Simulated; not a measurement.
# Calculated records

### Lattice dynamics of PbS2 (model cell, started as rutile)

The structure is tetragonal, space group P4_2/mnm (No. 136). Conventional cell: a = 6.281 Å, b = 6.281 Å, c = 3.977 Å, α = 90.00°, β = 90.00°, γ = 90.00°. Nearest to Pb lie 6 S at 2.64 to 2.71 Å. S has 3 Pb at 2.64 to 2.71 Å nearest. Farther neighbours and most contacts between anions are not listed.

```xyz
6
Lattice="6.2811 0.0000 0.0000 0.0000 6.2811 0.0000 0.0000 0.0000 3.9771" Properties=species:S:1:pos:R:3 pbc="T T T"
Pb    0.0000    0.0000    0.0000
Pb    3.1406    3.1406    1.9886
S     1.9164    1.9164    0.0000
S     4.3647    4.3647    0.0000
S     5.0570    1.2241    1.9886
S     1.2241    5.0570    1.9886
```

| Property | Result |
| --- | --- |
| method | DFT PBEsol, scalar-relativistic, plane waves, PAW |
| program | unnamed code |
| settings of one run | cutoff 420 eV, 6×6×8 k-mesh, 2×2×4 q-mesh, Gaussian occupations, smearing width 0.01 eV |
| cost | 4 runs, 12 min in all on 8 threads of Arm Neoverse N1, shared host (the runs of this entry) |
| notes | The structure was built from a prototype and need not be the compound’s stable phase. The program’s warnings: phonon interpolation lacks dipole term, phonon interpolation lacks quadrupole term and vibrations at or below zero. Where the field response was not run the interpolation lacks the dipole term, so the LO-TO splitting is missing from branches, density of states and sums. Spin-orbit coupling is left out, which can matter for the heavy elements here. The starting cell was built on a prototype and not taken from a measurement, so the phase need not exist. These are harmonic frequencies at zero temperature: anharmonic shifts, linewidths and thermal expansion are left out. |
| space group after relaxation (within 0.01 Å) | P4_2/mnm |
| volume per atom | 26.2 Å³ |
| gap on the k-mesh | 0.170 eV |
| highest optical mode at the zone centre (no LO-TO term) | 298 cm⁻¹ |
| lowest optical zone-centre mode | -83.0 cm⁻¹ |
| lowest mode on the q mesh (acoustic modes at Γ apart) | -91.2 cm⁻¹ |
| highest frequency on the path or at a solved wavevector | 298 cm⁻¹ |
| imaginary modes on the 2×2×4 q mesh | yes |

Modes are clearly imaginary (beyond 10i cm⁻¹) at 9 of the 9 irreducible wavevectors, most at q = (-0.5, -0.5, 0) (91.2i cm⁻¹), so this structure is not a minimum of the energy. Without the field, the optical modes at Γ span -83 to 298 cm⁻¹ (negative means imaginary).

[Logs are printed without paths, hosts, clocks, repeated set-up lines and the standing remarks that a program may print on its own settings, such as how far it seeks lower states.]

[Hosts, paths, dates, database ids (printed as entryN), source tags and the programs' standing remarks are cut or masked in the printed files.]
